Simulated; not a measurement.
Computed results, one entry a study.

**Twisted h-BP/Hf2CO2 MXene bilayer, 38.21° (49 atoms): geometry optimisation**

The cell holds 49 atoms: 7 B, 7 P, 7 C, 14 Hf and 14 O. Cell: a = 8.572 Å, b = 8.572 Å, c = 19.750 Å, α = 90.0°, β = 90.0°, γ = 120.0°. It derives from BP and Hf2CO2. h-BP (a = 3.21 A) under Hf2CO2 MXene (a = 3.27 A), bilayer, commensurate cell of 7 unit cells a layer, twist 38.21 deg, both strained to the mean lattice constant; facing atoms 3.17 A apart; 12 A of vacuum; flat layers, displaced by a Gaussian of 0.01 A; then relaxed. Regions: layer 1, 14 atoms (7 B and 7 P); layer 2, 35 atoms (7 C, 14 Hf and 14 O). Vacuum lies along c.

```yaml
method: Kohn-Sham DFT, PBE+D3(BJ), PAW (set soft_2), plane waves
program: unnamed code
settings_of_one_run: cutoff 420 eV, 2×2×1 k-mesh, Fermi-Dirac occupations, smearing width 0.025 eV
cost: 3 runs, 2.7 min in all on 8 threads of Arm Neoverse V2, shared host (the runs of this entry)
notes: The program’s warnings: xc potential rough in thin density. The levels lack spin–orbit coupling, which is large for the heavy elements here.
energy_change_in_the_relaxation: -4.192 meV/atom
r_m_s_displacement: 0.054 Å
largest_displacement: 0.092 Å
free_energy_per_atom: -4821.1322 eV/atom
r_m_s_force_component: 0.01055 eV/Å
spacing_of_highest_filled_and_lowest_empty_level: 0.9176 eV
potential_in_mid_vacuum_over_the_fermi_level: 4.952 eV
wall_time_of_the_3_dft_runs: 2.7 min
```

Relaxation lowers the energy by 4.19 meV/atom and moves atoms by 0.054 Å r.m.s.; the r.m.s. force component goes from 0.23 to 0.011 eV/Å, and the gap from 0.962 to 0.918 eV. By the final cutoffs no bond was broken or made. First to last step the energy falls by 0.205 eV; the largest move, 0.09 Å, is that of P2, with 1 other atom within 2 % of it.

[Logs are printed without paths, hosts, clocks, repeated set-up lines and the standing remarks that a program may print on its own settings, such as how far it seeks lower states.]

[Hosts, paths, dates, database ids (printed as entryN), source tags and the programs' standing remarks are cut or masked in the printed files.]
